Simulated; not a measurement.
**Simulated STM of 1T-NbTe2, 2 layers, AB**

Aim: Tersoff-Hamann images and vacuum spectra of 1T-NbTe2, 2 layers, AB.

Calculated with an electronic-structure code; plane-wave DFT, PBE-D3(BJ), built-in PAW, in the first sound run; inputs show where later runs differ.

## Step 1: Set-up

The cell holds 6 atoms: 4 Te and 2 Nb. Cell: a = 4.108 Å, b = 4.108 Å, c = 50.608 Å, α = 90.0°, β = 90.0°, γ = 120.0°. Vacuum lies along c.

## Step 2: Relaxing the slab

The starting cell is a guess, so the in-plane lattice and the atoms are relaxed first, with the slab cut off from its images along the normal.

The input, input.yaml:

```yaml
crystal:
  lattice:
    - [4.107728, 0.0, 0.0]
    - [-2.053864, 3.5573967998, 0.0]
    - [0.0, 0.0, 50.6077179528]
  atoms:
    - { symbol: Te, position: [0.6666666667, 0.3333333333, 0.4031005709] }
    - { symbol: Nb, position: [0.0, 0.0, 0.4352484242], spin: 1.0 }
    - { symbol: Te, position: [0.3333333333, 0.6666666667, 0.4673962773] }
    - { symbol: Te, position: [0.0, 0.0, 0.5326037227] }
    - { symbol: Nb, position: [0.3333333333, 0.6666666667, 0.5647515758], spin: -1.0 }
    - { symbol: Te, position: [0.6666666667, 0.3333333333, 0.5968994291] }
  periodic: [true, true, false]
magnetization:
  spin_polarized: true
kpoints:
  mp_grid: { grid: [8, 8, 1] }
hamiltonian:
  xc: pbe
  dispersion: d3bj
scf:
  occupations: { method: fermi_dirac, width: 0.05 }
  convergence: { dr2_threshold: 1.0e-09 }
relax:
  f_tol: 0.015
  max_steps: 90
  cell: {}
output:
  write_potential: true
  write_density: true
  volumetric_format: npy
```

Started as:

```bash
dft run input.yaml --threads 4 --pin off --max-ram 6144MiB --backend cpu --events-out ev --progress --plain --runs-dir out
```

Numbers of over 12 decimals in the logs are rounded to 6 here.

Output:

```text
Warning: relax.cell: scf.convergence.dr2_threshold = 1e-9 eV is looser than the 1.52926364269e-10 eV advised for a relaxation that steers and ends on the stress (1e-10 eV for each atom of the cell: 6, times the square of relax.cell.stress_2d_tol = 0.05 N/m over 19.8 Å (the atoms' height at the walk's start and 5 Å past either face), 2.524e-2 GPa, over a crystal's default 0.05). What an SCF threshold leaves in a stress goes as its square root, and in the free energy as the threshold itself, and one threshold admits the most on a small cell: [figures from the program's tests cut] Set scf.convergence.dr2_threshold to 1.52926364269e-10 eV or tighter. [rest of the remark cut]
Engine: dft, aarch64-unknown-linux-gnu
Pseudopotentials: kind: paw
Pseudopotential: Te, paw, valence charge 16, recommended cutoff 420 eV (normal), Te.paw
Pseudopotential: Nb, paw, valence charge 13, recommended cutoff 420 eV (normal), Nb.paw
Functional definition: PBE
  parameter kappa = 0.804
  parameter beta = 0.066725
  exchange = pbe_x(kappa = kappa, mu = beta*pi^2/3)
  correlation = pbe_c(beta = beta)
Crystal: 6 atoms, lattice volume = 739.521 Å³
Basis set: ecut = 420 eV, 14317 PW (Γ), exchange–correlation on 60×60×720 points (8 copies of the dense FFT grid, shifted against one another)
Bands: 56, of which v1, the nominal top of the filled ones, is band 45 counted from 1 (44 counted from 0)
Symmetry: 6 space group operations
Space group: P3m1 (ITA 156), of the structure as read, at distance tolerance 9.0e-5 Å
Magnetic group: BNS 164.87 (UNI 1317), of the structure as read, at distance tolerance 9.0e-5 Å
k-points: 10 of 64 (time reversal used)
Non-local potential: Te, projectors of the file, l = 0: 2, l = 1: 2, l = 2: 2, l = 3: 2
Non-local potential: Nb, projectors of the file, l = 0: 3, l = 1: 2, l = 2: 2, l = 3: 1
PAW form: soft (Blöchl's): semilocal exchange-correlation on the pseudo side does not see the compensation charge
PAW one-centre angular grid: Te, 590 points (default); XC on 64 Gauss nodes
PAW one-centre angular grid: Nb, 590 points (default); XC on 64 Gauss nodes
Initial density: superposition of atomic densities (neutral atoms: chi_scale 0, normalization atom)
Starting moments: Σ|m| = 2 μB on 2 of 6 sites
Starting magnetic order: antiferromagnet; an inversion exchanges its spin sublattices: spin-degenerate at every k-point
Initial wavefunctions: pseudopotential atomic-orbital guess
Functional: x = pbe(κ = 0.804, μ = 0.219515), c = pbe(β = 0.066725)
SCF iter   1: F=—  HF=-37028.167051 eV  |F-HF|=—  |Δ(HF+E_count)|=         —  Δρ=1.09e-2 (↑1.09e-2 ↓1.09e-2)  dr2=5.86e0  dr2_m=3.13e-2  M=0.002 μB ∫|m|=1.896 μB  β_m=0.30  ethr=3.10e-3  ⟨swp⟩=13.7  Hψ=6414  notcnv=0  defer=11
Mixer restart at iter 1: flushing history
preconditioner: auto → LDOS  [metal: Δε(μ)=0.076 eV  Ē_g=6.922 eV  σ=0.050 eV  W_gap=0.33  n_scr=108 (ndim 8)  ℏωp=8.0 eV  f_vac=0.725  D(μ)=3.25/eV (n_scr^D=14)]
spin=Collinear: LDOS preconditioning applied to the charge; magnetization (m = ρ↑ − ρ↓) channel mixes plain (no charge-response kernel on spin).
SCF iter   2: F=—  HF=-37027.887735 eV  |F-HF|=—  |Δ(HF+E_count)|=   2.79e-1  Δρ=6.66e-3 (↑6.66e-3 ↓6.62e-3)  dr2=1.77e0  dr2_m=1.59e-2  M=0.001 μB ∫|m|=1.910 μB  β_m=0.48  ethr=3.10e-3  ⟨swp⟩=3.6  Hψ=2012  notcnv=0  defer=38
SCF iter   3: F=—  HF=-37028.017295 eV  |F-HF|=—  |Δ(HF+E_count)|=   1.30e-1  Δρ=2.11e-3 (↑2.11e-3 ↓2.09e-3)  dr2=6.39e-2  dr2_m=3.05e-3  M=-0.000 μB ∫|m|=1.936 μB  β_m=0.67  ethr=1.97e-3  ⟨swp⟩=3.5  Hψ=2169  notcnv=0  defer=38
SCF iter   4: F=—  HF=-37028.061717 eV  |F-HF|=—  |Δ(HF+E_count)|=         —  Δρ=4.51e-4 (↑4.51e-4 ↓4.51e-4)  dr2=9.77e-3  dr2_m=4.54e-4  M=-0.001 μB ∫|m|=1.992 μB  β_m=0.67  ethr=7.10e-5  ⟨swp⟩=3.0  Hψ=2555  notcnv=0  defer=40
SCF iter   5: F=—  HF=-37028.062736 eV  |F-HF|=—  |Δ(HF+E_count)|=   1.02e-3  Δρ=3.05e-4 (↑3.05e-4 ↓3.03e-4)  dr2=1.32e-3  dr2_m=4.65e-4  M=-0.001 μB ∫|m|=2.048 μB  β_m=0.62  ethr=1.09e-5  ⟨swp⟩=3.0  Hψ=2332  notcnv=0  defer=40
SCF iter   6: F=—  HF=-37028.062570 eV  |F-HF|=—  |Δ(HF+E_count)|=   1.66e-4  Δρ=1.92e-4 (↑1.92e-4 ↓1.92e-4)  dr2=2.47e-5  dr2_m=2.38e-4  M=-0.001 μB ∫|m|=2.064 μB  β_m=0.81  ethr=1.46e-6  ⟨swp⟩=3.0  Hψ=2217  notcnv=0  defer=40
SCF iter   7: F=—  HF=-37028.062848 eV  |F-HF|=—  |Δ(HF+E_count)|=   2.77e-4  Δρ=7.34e-5 (↑7.34e-5 ↓7.34e-5)  dr2=2.67e-5  dr2_m=2.77e-5  M=-0.000 μB ∫|m|=2.120 μB  β_m=0.85  ethr=2.75e-8  ⟨swp⟩=4.5  Hψ=2807  notcnv=0  defer=40
SCF iter   8: F=—  HF=-37028.062879 eV  |F-HF|=—  |Δ(HF+E_count)|=   3.16e-5  Δρ=1.72e-5 (↑1.72e-5 ↓1.65e-5)  dr2=4.47e-6  dr2_m=1.15e-6  M=-0.000 μB ∫|m|=2.146 μB  β_m=0.84  ethr=2.75e-8  ⟨swp⟩=3.2  Hψ=2501  notcnv=0  defer=40
SCF iter   9: F=—  HF=-37028.062882 eV  |F-HF|=—  |Δ(HF+E_count)|=   2.69e-6  Δρ=6.25e-6 (↑6.25e-6 ↓5.95e-6)  dr2=1.08e-6  dr2_m=1.23e-7  M=-0.000 μB ∫|m|=2.151 μB  β_m=0.80  ethr=4.96e-9  ⟨swp⟩=3.0  Hψ=2347  notcnv=0  defer=40
SCF iter  10: F=—  HF=-37028.062882 eV  |F-HF|=—  |Δ(HF+E_count)|=   5.35e-7  Δρ=2.04e-6 (↑2.04e-6 ↓2.01e-6)  dr2=4.59e-8  dr2_m=1.91e-8  M=-0.000 μB ∫|m|=2.152 μB  β_m=0.79  ethr=1.20e-9  ⟨swp⟩=3.0  Hψ=2234  notcnv=0  defer=40
SCF iter  11: F=—  HF=-37028.062883 eV  |F-HF|=—  |Δ(HF+E_count)|=   1.35e-7  Δρ=7.84e-7 (↑7.84e-7 ↓7.48e-7)  dr2=7.38e-9  dr2_m=2.67e-9  M=-0.000 μB ∫|m|=2.152 μB  β_m=0.78  ethr=5.10e-11  ⟨swp⟩=3.5  Hψ=2592  notcnv=0  defer=40
SCF iter  12: F=—  HF=-37028.062883 eV  |F-HF|=—  |Δ(HF+E_count)|=   2.69e-8  Δρ=2.26e-7 (↑2.26e-7 ↓2.06e-7)  dr2=3.57e-10  dr2_m=2.50e-10  M=-0.000 μB ∫|m|=2.152 μB  β_m=0.81  ethr=8.20e-12  ⟨swp⟩=3.2  Hψ=2627  notcnv=0  defer=40
SCF iter  13: F=-37028.062883 eV  HF=-37028.062883 eV  |F-HF|=1.59e-9  |Δ(HF+E_count)|=   3.24e-9  Δρ=7.11e-8 (↑7.11e-8 ↓5.98e-8)  dr2=1.02e-10  dr2_m=1.76e-11  M=-0.000 μB ∫|m|=2.152 μB  ethr=1.00e-12  ⟨swp⟩=7.2  Hψ=7467  notcnv=0
SCF 1 converged in 13 iterations: F = -37028.062883 eV  dr2 = 1.02e-10
  greatest PAW one-centre occupation: 0.998 electrons in one spin orbital (limit 2), on the Nb atom at site 4 (counted from 0), in its partial waves of l = 0
relax step   1: F+E_penalty+E_count = -37028.06288266 eV  Δ(F+E_penalty+E_count) = +0.000e0 eV  max|allowed force component| = 1.075e-1 eV/Å  Δτ_max = 0.0000 Å  P = -10.536 N/m  Ω = 739.521 Å³  fix = [c, alpha, beta]  reactions: c -0.000 N/m  (13 SCF iters, accepted)
Crystal: 6 atoms, lattice volume = 669.194 Å³
Basis set: ecut = 420 eV, 13225 PW (Γ), exchange–correlation on 60×60×720 points (8 copies of the dense FFT grid, shifted against one another)
[...]
relax step   6: F+E_penalty+E_count = -37029.68166982 eV  Δ(F+E_penalty+E_count) = -1.240e-2 eV  max|allowed force component| = 2.389e-2 eV/Å  Δτ_max = 0.0497 Å  P = -0.035 N/m  Ω = 566.211 Å³  energy of the carried Pulay correction = +6.906e-3 eV  fix = [c, alpha, beta]  reactions: c -0.000 N/m  (11 SCF iters, accepted)
[...]
relax step   7: F+E_penalty+E_count = -37029.68211160 eV  Δ(F+E_penalty+E_count) = -4.418e-4 eV  max|allowed force component| = 5.095e-3 eV/Å  Δτ_max = 0.0174 Å  P = +0.021 N/m  Ω = 566.301 Å³  energy of the carried Pulay correction = +6.901e-3 eV  fix = [c, alpha, beta]  reactions: c +0.000 N/m  (9 SCF iters, accepted)
Basis set: ecut = 420 eV, 10909 PW (Γ), exchange–correlation on 50×50×720 points (8 copies of the dense FFT grid, shifted against one another)
Initial wavefunctions: pseudopotential atomic-orbital guess (no wavefunctions were taken with the density)
iter 1 solved again at ethr=5.91e-8 eV; its pass at ethr=3.10e-3 eV (dr2=5.32e-5 eV) is discarded
SCF iter   1: F=—  HF=-37029.677895 eV  |F-HF|=—  |Δ(HF+E_count)|=         —  Δρ=5.10e-5 (↑5.10e-5 ↓5.10e-5)  dr2=9.15e-6  dr2_m=3.78e-11  M=0.000 μB ∫|m|=0.000 μB  β_m=0.65  ethr=5.91e-8  ⟨swp⟩=6.8  Hψ=11772  notcnv=0
preconditioner: auto → LDOS  [metal: Δε(μ)=0.049 eV  Ē_g=7.374 eV  σ=0.050 eV  W_gap=0.23  n_scr=26 (ndim 8)  ℏωp=9.1 eV  f_vac=0.711  D(μ)=5.61/eV (n_scr^D=20)]
spin=Collinear: LDOS preconditioning applied to the charge; magnetization (m = ρ↑ − ρ↓) channel mixes plain (no charge-response kernel on spin).
SCF iter   2: F=—  HF=-37029.677962 eV  |F-HF|=—  |Δ(HF+E_count)|=   6.70e-5  Δρ=1.73e-5 (↑1.73e-5 ↓1.73e-5)  dr2=1.09e-6  dr2_m=1.91e-11  M=0.000 μB ∫|m|=0.000 μB  β_m=0.55  ethr=1.02e-8  ⟨swp⟩=3.0  Hψ=2117  notcnv=0
SCF iter   3: F=—  HF=-37029.677963 eV  |F-HF|=—  |Δ(HF+E_count)|=   1.87e-6  Δρ=4.84e-6 (↑4.84e-6 ↓4.84e-6)  dr2=7.53e-8  dr2_m=1.46e-11  M=0.000 μB ∫|m|=0.000 μB  β_m=0.64  ethr=1.21e-9  ⟨swp⟩=3.4  Hψ=2323  notcnv=0
SCF iter   4: F=—  HF=-37029.677964 eV  |F-HF|=—  |Δ(HF+E_count)|=   2.67e-7  Δρ=6.18e-7 (↑6.11e-7 ↓6.18e-7)  dr2=4.75e-9  dr2_m=6.91e-12  M=-0.000 μB ∫|m|=0.000 μB  β_m=0.74  ethr=8.36e-11  ⟨swp⟩=3.1  Hψ=2142  notcnv=0
SCF iter   5: F=—  HF=-37029.677964 eV  |F-HF|=—  |Δ(HF+E_count)|=   1.21e-8  Δρ=1.31e-7 (↑1.31e-7 ↓1.28e-7)  dr2=3.26e-10  dr2_m=3.23e-12  M=0.000 μB ∫|m|=0.000 μB  β_m=0.68  ethr=5.28e-12  ⟨swp⟩=3.1  Hψ=2356  notcnv=0
SCF iter   6: F=-37029.677964 eV  HF=-37029.677964 eV  |F-HF|=1.40e-9  |Δ(HF+E_count)|=   1.04e-9  Δρ=5.25e-8 (↑5.25e-8 ↓5.00e-8)  dr2=1.04e-10  dr2_m=7.03e-13  M=0.000 μB ∫|m|=0.000 μB  ethr=1.00e-12  ⟨swp⟩=15.2  Hψ=9144  notcnv=0
the starting moments were not kept: the SCF closed with an absolute magnetisation of 9.9e-6 μB, where they sum to 2 μB in size (2 sites). That is at most 0.1 of that sum. Measured as dr2_m measures the in/out step, that magnetisation stands 7.6e-12 eV from none, at or under the dr2_threshold of 1.0e-9 eV: it is no larger than a step whose dr2_m would equal this threshold.
SCF 8 converged in 6 iterations: F = -37029.677964 eV  dr2 = 1.04e-10
relax step   8: F+E_penalty+E_count = -37029.67796371 eV  Δ(F+E_penalty+E_count) = +4.148e-3 eV  max|allowed force component| = 5.108e-3 eV/Å  Δτ_max = 0.0000 Å  P = -0.003 N/m  Ω = 566.301 Å³  fix = [c, alpha, beta]  reactions: c -0.000 N/m  stress off target by 3.16e-3 N/m on what of the cell is left free  SCF on the basis re-selected at this cell (its energy is not comparable with the rows above)  (6 SCF iters)
basis re-selected at this cell: Δ(F+E_penalty+E_count) = +4.148e-3 eV, ΔP = -0.025 N/m vs the last step (what re-selecting the basis moved, of the pressure what is left beyond the Pulay correction that the steps carried, after the strain that the cell walked since its last selection, with what the two solves' SCF thresholds leave and, on support functions, any second-order correction that the steps lacked; it is no measure of the basis error at this ecutwfc). The dense FFT grid was sized anew with the basis: this SCF ran on 25×25×360 points, the steps before it on 30×30×360, so part of this shift can come from that change (see relax.cell in the input reference). [rest of the remark cut]
SCF converged after 6 iterations
Magnetization: 0.0000 μB (45.0000 up, 45.0000 down)
Absolute magnetization: 0.0000 μB (∫|ρ↑−ρ↓|, with the PAW one-centre terms)
Spin contamination: 0.0000 ħ² per cell (⟨S²⟩ above its minimum at these occupations)
Per-site moments (μB) at R_I (Å): [(-2.2083799521765264e-8, 1.155650), (-3.0669298566108015e-6, 1.149980), (-4.4705012976449304e-8, 1.149980), (3.4094691554391375e-8, 1.149980), (3.0614845813013135e-6, 1.149980), (1.1344690005221153e-8, 1.155650)]
Free energy (F): -37029.677964 eV
Harris-Foulkes:  -37029.677964 eV  (|F-HF|=1.40e-9)
Internal energy: -37029.633915 eV  (E = F + TS)
E sigma→0 (E₀):  -37029.655940 eV
Entropy (-TS):   -0.044048 eV (-7.341 meV/atom)
Fermi energy:    -4.545515 eV
--- Per-component energies (eV) ---
  E_band       = -2637.442735
  E_kinetic    = 1511.914559
  E_local      = -547898.070546  (includes V_loc(G=0)·N_el)
  E_nonlocal   = -1000.271714
  E_hartree    = 273664.353925
  E_xc         = -848.939499
  E_vxc        = -843.556862  (∫ρ·V_xc dr)
  E_paw        = -24797.337195  (= ΣΔE_a)
  E_vpaw       = -1736.167438  (= ΣTr[D̂ρ^β])
  E_aug_tail   = -0.000794  (compensation charges beyond the density's cutoff)
  E_ewald      = 262341.551567
  E_disp       = -2.834219  (pairwise vdW)
  E_smearing   = -0.044048  (= −TS)
  E_closure    = 0.000000  (closes the sum)
  Σ components = -37029.677964   (vs F -37029.677964, Δ=0.00e0)
--- Forces (eV/Å), atoms counted from 1 ---
  atom   1  Te     0.00000000     0.00000000     0.00096100
  atom   2  Nb     0.00000000    -0.00000000    -0.00510821
  atom   3  Te     0.00000000    -0.00000000     0.00473776
  atom   4  Te     0.00000000     0.00000000    -0.00474003
  atom   5  Nb     0.00000000     0.00000000     0.00510796
  atom   6  Te     0.00000000    -0.00000000    -0.00095847
  max |Σ_I F_I| component: 1.21e-8 eV/Å
--- 2D stress c σ (N/m, compression-positive) ---
       -0.003160      -0.000000      -0.000000
       -0.000000      -0.003160      -0.000000
       -0.000000      -0.000000      -0.000000
  P = ½ c Tr σ = -0.0032 N/m
--- Band table (eV; the first three rows and the last of 20) ---
  k-point 0 ↑: bands = [... 41 lower, -4.3995, -4.3995, -4.3901, -4.3901, -4.2615, -3.3214, -3.3214, -3.1597, ... 7 higher]
  k-point 1 ↑: bands = [... 41 lower, -5.3991, -4.9177, -4.8506, -4.7958, -4.4676, -3.4586, -3.2059, -3.0520, ... 7 higher]
  k-point 2 ↑: bands = [... 41 lower, -5.9747, -5.2410, -5.2113, -5.1016, -5.0220, -3.5219, -3.1652, -2.9838, ... 7 higher]
  k-point 9 ↓: bands = [... 41 lower, -7.1178, -7.0034, -6.7390, -4.2036, -3.9050, -3.3357, -3.1293, -2.9041, ... 7 higher]
  the weakly bound empty levels are not read free of the cell's end (no_gap_told)
--- Relaxed structure (7 steps of the walk, 7 accepted, 1 SCFs on fresh bases) ---
  F+E_penalty+E_count = -37029.67796371 eV   max|allowed force component| = 5.108e-3 eV/Å   (the final SCF, on the basis selected at the relaxed cell)
  cell:  # Å, volume = 566.3008 Å³
    - [3.594594, 0.0, 0]
    - [-1.797297, 3.113010, 0]
    - [0, 0, 50.6077179528]
  atoms:
    - { symbol: Te, position: [0.666667, 0.333333, 0.395282] }
    - { symbol: Nb, position: [-2.534661154195072e-18, 0, 0.432469] }
    - { symbol: Te, position: [0.333333, 0.666667, 0.469251] }
    - { symbol: Te, position: [-1.6908768247275894e-18, 0, 0.530749] }
    - { symbol: Nb, position: [0.333333, 0.666667, 0.567531] }
    - { symbol: Te, position: [0.666667, 0.333333, 0.604718] }
```

Elapsed: 3 min, on 4 threads of Arm Neoverse V2, shared host; peak memory 1.7 GiB; 12 min of CPU time.

Step by step:

| step | energy less that of the first step (eV) | largest force component (eV/Å) | volume (Å³) |
| --- | --- | --- | --- |
| 1 | 0.0000 | 0.1075 | 739.52 |
| 2 | -0.9186 | 0.1405 | 669.19 |
| 3 | -1.0371 | 1.7352 | 601.59 |
| 4 | -1.5803 | 0.1112 | 582.16 |
| 5 | -1.6064 | 0.0909 | 556.23 |
| 6 | -1.6188 | 0.0239 | 566.21 |
| 7 | -1.6192 | 0.0051 | 566.30 |
| 8* | -1.6151 | 0.0051 | 566.30 |

Relaxation steps marked * repeat the geometry before them on a plane-wave basis chosen anew for their cell, so energy and pressure can jump there.

Forces are held to the 6 operations that the run works with; a distortion that breaks them can't arise in this run.

| cell as run | before | after | change |
| --- | --- | --- | --- |
| a (Å) | 4.108 | 3.595 | -12.5 % |
| b (Å) | 4.108 | 3.595 | -12.5 % |

The atoms that moved most (Å, along periodic axes as changes of fractional coordinates times the final cell, across vacuum about the mean position):

| atom | dx | dy | dz | length |
| --- | --- | --- | --- | --- |
| Te1 | 0.000 | 0.000 | -0.396 | 0.396 |
| Te6 | 0.000 | 0.000 | 0.396 | 0.396 |
| Nb5 | 0.000 | 0.000 | 0.141 | 0.141 |
| Nb2 | 0.000 | 0.000 | -0.141 | 0.141 |
| Te3 | 0.000 | 0.000 | 0.094 | 0.094 |
| Te4 | 0.000 | 0.000 | -0.094 | 0.094 |

The relaxed structure:

```cif
data_structure
_symmetry_space_group_name_H-M 'P 1'
_symmetry_Int_Tables_number 1
_cell_length_a 3.5946
_cell_length_b 3.5946
_cell_length_c 50.6077
_cell_angle_alpha 90.000
_cell_angle_beta 90.000
_cell_angle_gamma 120.000
_cell_volume 566.30
loop_
_atom_site_label
_atom_site_type_symbol
_atom_site_fract_x
_atom_site_fract_y
_atom_site_fract_z
_atom_site_occupancy
Te1 Te 0.66667 0.33333 0.39528 1
Nb2 Nb 0.00000 0.00000 0.43247 1
Te3 Te 0.33333 0.66667 0.46925 1
Te4 Te 0.00000 0.00000 0.53075 1
Nb5 Nb 0.33333 0.66667 0.56753 1
Te6 Te 0.66667 0.33333 0.60472 1
```

This step gave:

| Quantity | Value |
| --- | --- |
| energy at zero smearing | -37029.6559 eV |

The lattice constant a goes from 4.108 to 3.595 Å.

(Part 1 of 3 ends here.)

[Logs are printed without paths, hosts, clocks, repeated set-up lines and the standing remarks that a program may print on its own settings, such as how far it seeks lower states.]

[Hosts, paths, dates, database ids (printed as entryN), source tags and the programs' standing remarks are cut or masked in the printed files.]
